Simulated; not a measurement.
# Site preference of Ga in place of Ge in amorphous Si0.8Ge0.2 (132 atoms), part 2 of 3

Aim: make Ga in place of Ge at several sites of amorphous Si0.8Ge0.2 (132 atoms), relax each, and compare their energies.

Kohn-Sham DFT, revPBE, PAW (set soft_2), plane waves.

The cell: 106 Si and 26 Ge. The quench rate of 50 K/ps is orders of magnitude faster than experiment. The network of bonds at the start is that of the classical potential that made the cell. Sampling is at Γ alone, for a cell whose shortest periodic width is 14 Å.

So far. Step 2 (Single point at the start): The r.m.s. force at the start is 0.63 eV/Å. Step 3 (Relaxation): The relaxation converged after 22 steps, 11.4 eV below its start, with a largest force component of 0.046 eV/Å.

**5. Ga on a site of Ge, site Ge120**

The site has 3 bonded neighbours (Si2Ge) at 2.50 Å on average, by cutoffs that count no bonds between two metal atoms or like ions. The change is made in the relaxed cell and the atoms are relaxed again.

input.yaml reads:

```yaml
crystal:
  lattice:
    - [13.9815, 0.0, 0.0]
    - [0.0, 13.9815, 0.0]
    - [0.0, 0.0, 13.9815]
  atoms:
    [... atom lines 1 to 116 left out ...]
    - { symbol: Ge, position: [0.85059, 0.24125, 0.82241] }
    - { symbol: Ge, position: [0.83351, 0.52101, 0.34741] }
    - { symbol: Ge, position: [0.68102, 0.64839, 0.00525] }
    - { symbol: Ga, position: [0.63757, 0.76835, 0.737] }
    - { symbol: Ge, position: [0.11529, 0.52298, 0.75718] }
    - { symbol: Ge, position: [0.75134, 0.63783, 0.46188] }
    - { symbol: Ge, position: [0.38695, 0.62109, 0.87612] }
    [... atom lines 124 to 132 left out ...]
kpoints:
  mp_grid: { grid: [1, 1, 1] }
hamiltonian:
  xc: revpbe
scf:
  occupations: { method: gaussian, width: 0.05 }
output:
  forces: true
  eigenvalues: true
relax:
  f_tol: 0.05
  max_steps: 90
```

The run is started by

```console
> dft run input.yaml --threads 4 --pin off --max-ram 8192MiB --backend cpu --events-out ev --progress --plain --runs-dir out
```

Numbers of over 12 decimals in the logs are rounded to 6 here.

The log of the run:

```text
[...]
Crystal: 132 atoms, lattice volume = 2733.136 Å³
Basis set: ecut = 420 eV, 53355 PW (Γ), exchange–correlation on 192×192×192 points (8 copies of the dense FFT grid, shifted against one another)
Bands: 526, of which v1, the nominal top of the filled ones, is band 394 counted from 1 (393 counted from 0)
Symmetry: 1 space group operations
[...]
k-points: 1
[...]
SCF iter   1: F=—  HF=-178862.834237 eV  |F-HF|=—  |Δ(HF+E_count)|=         —  Δρ=3.55e-3  dr2=8.49e-1  ethr=1.77e-3  ⟨swp⟩=6.0  Hψ=2206  notcnv=0  defer=41
[...]
SCF iter   6: F=—  HF=-178862.734519 eV  |F-HF|=—  |Δ(HF+E_count)|=   6.58e-4  Δρ=5.93e-5  dr2=1.23e-4  ethr=5.16e-8  ⟨swp⟩=2.0  Hψ=773  notcnv=0  defer=126
SCF iter   7: F=-178862.734610 eV  HF=-178862.734577 eV  |F-HF|=3.26e-5  |Δ(HF+E_count)|=   5.87e-5  Δρ=2.14e-5  dr2=2.47e-5  ethr=7.94e-9  ⟨swp⟩=12.0  Hψ=3092  notcnv=0
SCF 1 converged in 7 iterations: F = -178862.734610 eV  dr2 = 2.47e-5
[...]
relax step   1: F+E_penalty+E_count = -178862.73461003 eV  Δ(F+E_penalty+E_count) = +0.000e0 eV  max|allowed force component| = 2.778e-1 eV/Å  Δτ_max = 0.0000 Å  (7 SCF iters, dr2 threshold 6.25e-5 eV, accepted)
[...]
relax step   2: F+E_penalty+E_count = -178862.79069116 eV  Δ(F+E_penalty+E_count) = -5.608e-2 eV  max|allowed force component| = 1.191e-1 eV/Å  Δτ_max = 0.0572 Å  (6 SCF iters, dr2 threshold 4.82e-6 eV, accepted)
[...]
relax step   3: F+E_penalty+E_count = -178862.81173713 eV  Δ(F+E_penalty+E_count) = -2.105e-2 eV  max|allowed force component| = 6.927e-2 eV/Å  Δτ_max = 0.0361 Å  (8 SCF iters, accepted)
relax step   4: F+E_penalty+E_count = -178862.82432406 eV  Δ(F+E_penalty+E_count) = -1.259e-2 eV  max|allowed force component| = 5.098e-2 eV/Å  Δτ_max = 0.0453 Å  (8 SCF iters, accepted)
[...]
relax step   5: F+E_penalty+E_count = -178862.83272801 eV  Δ(F+E_penalty+E_count) = -8.404e-3 eV  max|allowed force component| = 4.282e-2 eV/Å  Δτ_max = 0.0584 Å  (7 SCF iters, accepted)
SCF converged after 7 iterations
Free energy (F): -178862.832728 eV
[...]
Internal energy: -178862.799980 eV  (E = F + TS)
E sigma→0 (E₀):  -178862.816354 eV
Entropy (-TS):   -0.032748 eV (-0.248 meV/atom)
Fermi energy:    6.888298 eV
[...]
Σ components = -178862.832728   (vs F -178862.832728, Δ=0.00e0)
--- Forces (eV/Å), atoms counted from 1 ---
  atom   1  Si    -0.00639910     0.00168460     0.01474840
  atom   2  Si     0.00726747    -0.00372072     0.00039600
  atom   3  Si     0.00871746    -0.00795689    -0.00400818
  atom   4  Si    -0.02356867     0.00504917     0.02539518
[...]
atom 132  Ge    -0.00264906     0.00526129     0.00282595
  max |Σ_I F_I| component: 8.03e-5 eV/Å
--- Band table (eV) ---
[...]
--- Relaxed structure (5 steps of the walk, 5 accepted, 0 SCFs on fresh bases) ---
  F+E_penalty+E_count = -178862.83272801 eV   max|allowed force component| = 4.282e-2 eV/Å
  atoms:
    - { symbol: Si, position: [0.083948, 0.969301, 0.426352] }
    - { symbol: Si, position: [0.260469, 0.605089, 0.268559] }
    - { symbol: Si, position: [0.00839886, 0.713613, 0.585199] }
    - { symbol: Si, position: [0.343231, 0.283504, 0.300309] }
[...]
- { symbol: Ge, position: [0.843003, 0.892174, 0.156712] }
```

Wall time 3.8 min (4 threads of Arm Neoverse V2, shared host); peak memory 3.9 GiB; 15 min of CPU time.

The relaxation converged after 5 steps, 0.0981 eV below its start, with a largest force component of 0.043 eV/Å.

A closer look about the Ga atom, after relaxation: 10 atoms, nearest first, numbered in the order of the input, with positions taken from that point.

```
 atom      x      y      z  distance (Å)  bonds
Ga120   0.00   0.00   0.00          0.00      3
 Si85  -1.32   0.59   2.03          2.49      4
 Si86   2.33  -0.83   0.36          2.50      5
Ge115  -0.83  -2.13  -1.08          2.53      4
 Si92  -0.96   1.91  -2.12          3.01      4
 Si57  -2.90   1.17  -0.86          3.24      4
Ge111  -3.09  -1.30  -0.52          3.39      4
 Si31   2.42  -0.17   2.74          3.66      4
 Si12   3.44   1.24   0.27          3.67      4
Ge109   1.97   3.18   0.39          3.76      4
```

The column of bonds counts only the pairs Si-Si within 2.93 Å, Si-Ge within 3.02 Å, Si-Ga within 2.77 Å, Ge-Ge within 2.83 Å, Ge-Ga within 2.93 Å; other neighbours, such as metal atoms beside each other in a compound, aren't counted, and periodic images can show an atom twice.

The largest move is 0.16 Å, by Si22.

**6. Ga on a site of Ge, site Ge131**

The site has 5 bonded neighbours (Si5) at 2.58 Å on average. 

input.yaml, the sections that differ from step 5:

```yaml
crystal:
  lattice:
    - [13.9815, 0.0, 0.0]
    - [0.0, 13.9815, 0.0]
    - [0.0, 0.0, 13.9815]
  atoms:
    [... atom lines 1 to 127 left out ...]
    - { symbol: Ge, position: [0.47845, 0.70642, 0.40454] }
    - { symbol: Ge, position: [0.27276, 0.87196, 0.90811] }
    - { symbol: Ge, position: [0.19462, 0.93111, 0.67608] }
    - { symbol: Ga, position: [0.01884, 0.82918, 0.86239] }
    - { symbol: Ge, position: [0.84349, 0.89336, 0.15752] }
# kpoints, hamiltonian, scf, output, relax: as in step 5
```

The log of the run:

```text
[...]
Crystal: 132 atoms, lattice volume = 2733.136 Å³
Basis set: ecut = 420 eV, 53355 PW (Γ), exchange–correlation on 192×192×192 points (8 copies of the dense FFT grid, shifted against one another)
Bands: 526, of which v1, the nominal top of the filled ones, is band 394 counted from 1 (393 counted from 0)
Symmetry: 1 space group operations
[...]
k-points: 1
[...]
SCF iter   1: F=—  HF=-178862.941734 eV  |F-HF|=—  |Δ(HF+E_count)|=         —  Δρ=3.57e-3  dr2=8.60e-1  ethr=1.77e-3  ⟨swp⟩=6.0  Hψ=2204  notcnv=0  defer=44
[...]
SCF iter   6: F=—  HF=-178862.842395 eV  |F-HF|=—  |Δ(HF+E_count)|=   6.50e-4  Δρ=6.15e-5  dr2=1.23e-4  ethr=5.13e-8  ⟨swp⟩=2.0  Hψ=783  notcnv=0  defer=122
SCF iter   7: F=-178862.842489 eV  HF=-178862.842456 eV  |F-HF|=3.34e-5  |Δ(HF+E_count)|=   6.03e-5  Δρ=2.14e-5  dr2=2.43e-5  ethr=7.94e-9  ⟨swp⟩=14.0  Hψ=3100  notcnv=0
SCF 1 converged in 7 iterations: F = -178862.842489 eV  dr2 = 2.43e-5
[...]
relax step   1: F+E_penalty+E_count = -178862.84248901 eV  Δ(F+E_penalty+E_count) = +0.000e0 eV  max|allowed force component| = 2.289e-1 eV/Å  Δτ_max = 0.0000 Å  (7 SCF iters, dr2 threshold 6.25e-5 eV, accepted)
[...]
relax step   2: F+E_penalty+E_count = -178862.88688234 eV  Δ(F+E_penalty+E_count) = -4.439e-2 eV  max|allowed force component| = 1.015e-1 eV/Å  Δτ_max = 0.0533 Å  (6 SCF iters, dr2 threshold 3.27e-6 eV, accepted)
[...]
relax step   3: F+E_penalty+E_count = -178862.89662419 eV  Δ(F+E_penalty+E_count) = -9.742e-3 eV  max|allowed force component| = 6.086e-2 eV/Å  Δτ_max = 0.0204 Å  (7 SCF iters, accepted)
[...]
relax step   4: F+E_penalty+E_count = -178862.90066822 eV  Δ(F+E_penalty+E_count) = -4.044e-3 eV  max|allowed force component| = 4.100e-2 eV/Å  Δτ_max = 0.0268 Å  (7 SCF iters, accepted)
SCF converged after 7 iterations
Free energy (F): -178862.900668 eV
[...]
Internal energy: -178862.867857 eV  (E = F + TS)
E sigma→0 (E₀):  -178862.884263 eV
Entropy (-TS):   -0.032811 eV (-0.249 meV/atom)
Fermi energy:    6.870452 eV
[...]
Σ components = -178862.900668   (vs F -178862.900668, Δ=0.00e0)
--- Forces (eV/Å), atoms counted from 1 ---
  atom   1  Si    -0.00339888     0.00015140     0.00108391
  atom   2  Si    -0.00032794     0.00230968    -0.00079410
  atom   3  Si     0.00171956    -0.00067797     0.00111096
  atom   4  Si     0.00306674    -0.00025834     0.00148190
[...]
atom 132  Ge     0.00227947     0.00048517    -0.00218206
  max |Σ_I F_I| component: 2.51e-5 eV/Å
--- Band table (eV) ---
[...]
--- Relaxed structure (4 steps of the walk, 4 accepted, 0 SCFs on fresh bases) ---
  F+E_penalty+E_count = -178862.90066822 eV   max|allowed force component| = 4.100e-2 eV/Å
  atoms:
    - { symbol: Si, position: [0.082935, 0.968263, 0.427834] }
    - { symbol: Si, position: [0.260838, 0.603641, 0.268610] }
    - { symbol: Si, position: [0.00886934, 0.715334, 0.586126] }
    - { symbol: Si, position: [0.342025, 0.283792, 0.299160] }
[...]
- { symbol: Ge, position: [0.843691, 0.892392, 0.156957] }
```

Run time: 3 min. Hardware: 4 threads; peak memory 3.9 GiB; 12 min of CPU time.

The relaxation converged after 4 steps, 0.0582 eV below its start, with a largest force component of 0.041 eV/Å.

**7. Ga on a site of Ge, site Ge123**

The site has 4 bonded neighbours (Si3Ge) at 2.50 Å on average. 

Input and log are left out; they have the form of those shown for this kind of step.

Run time: 4 min. Hardware: 4 threads of Arm Neoverse V2, shared host; peak memory 3.9 GiB.

The relaxation converged after 5 steps, 0.176 eV below its start, with a largest force component of 0.040 eV/Å.

**8. Ga on a site of Ge, site Ge118**

The site has 4 bonded neighbours (Si3Ge) at 2.53 Å on average. 

Input and log are left out; they have the form of those shown for this kind of step.

It took 2.5 min on 4 threads of Arm Neoverse V2, shared host; peak memory 3.9 GiB.

The relaxation converged after 3 steps, 0.0487 eV below its start, with a largest force component of 0.039 eV/Å.

(Continued in part 3 of 3.)

[Logs are printed without paths, hosts, clocks, repeated set-up lines and the standing remarks that a program may print on its own settings, such as how far it seeks lower states.]

[Hosts, paths, dates, database ids (printed as entryN), source tags and the programs' standing remarks are cut or masked in the printed files.]
